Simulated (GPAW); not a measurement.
# Cu chain with an Al atom bridging one bond: current against bias, fitted and tested on a withheld row

System: Cu chain with an Al atom bridging one bond, 10 Cu and 1 Al in the cell. Cell as run: a = 9.000, b = 9.000, c = 23.200 Å, angles 90.0, 90.0, 90.0°, 11 atoms. From the study “Ballistic transport through a Cu chain with an Al atom bridging one bond, cheap and dear”.

Method: GPAW LCAO, PAW setups; Landauer transmission from Green's functions with principal layers (ASE), zero bias; GPAW LCAO, PAW setups; Landauer transmission from Green's functions with principal layers (ASE), zero bias (GPAW 26.7.0). Settings shared by all rows: DZP basis, PBE, grid spacing 0.2 Å, smearing width 0.1 eV, energies (-3, 3, 0.075) eV, broadening 0.0001 eV, 1×1×4 SCF mesh, 16 k-points along the leads, period 6.9 Å, temperature 300 K. The geometry was built from estimated bond lengths and not relaxed, so the numbers describe this model structure. The run had no spin polarisation, so a magnetic state, which chains and small molecules with open shells often have, wasn't tested. The currents use the zero-bias T(E) throughout, which holds only while the bias is small against the distance to the nearest feature.

Current through one cell, from the zero-bias transmission. not self-consistent under bias; the bias window is split evenly.

Results; the value marked ? is withheld:

| bias (V) | current (μA) |
| --- | --- |
| 0.1 | 6.9 |
| 0.2 | 13.8 |
| 0.5 | 34.9 |
| 1 | ? |
| 1.5 | 109.3 |
| 2 | 152.5 |

**Question.** Choose a law, fit it, and give the withheld current (bias = 1 V).

**Law.** With a transmission fixed at zero bias and a window split evenly, the current is odd in the bias: the first term is the conductance and the next ones follow the change of the transmission across the window. In symbols, I = c1 V + c3 V³ + c5 V⁵, with current in μA.

**Fit.** Least squares on 5 rows gives c1 = 69.361, c3 = 1.349 and c5 = 0.093251.

| bias (V) | computed | fit | computed − fit |
| --- | --- | --- | --- |
| 0.1 | 6.9 | 6.94 | -0.04 |
| 0.2 | 13.8 | 13.88 | -0.08 |
| 0.5 | 34.9 | 34.85 | 0.05 |
| 1.5 | 109.3 | 109.30 | 0.00 |
| 2 | 152.5 | 152.50 | 0.00 |

In this fit the linear term is a conductance of 0.895 G₀ (G₀ = 77.48 μS).

**Prediction.** At bias = 1 V the law predicts 70.80 μA. The computed value is 70.7 μA, 0.10 below the prediction (0.1 % of it). The row lies between fitted rows, so this is an interpolation. The miss is 2.2 times the rms residual of the fit, 0.05.

Run time: 28 s on 1 thread of Arm Neoverse V2, shared host (GPAW, transmission, PBE, LCAO, AlCu10, 11 atoms, k-mesh 1×1×4, basis dzp, transverse mesh 1×1).

[Hosts, paths, dates, database ids (printed as entryN), source tags and the programs' standing remarks are cut or masked in the printed files.]
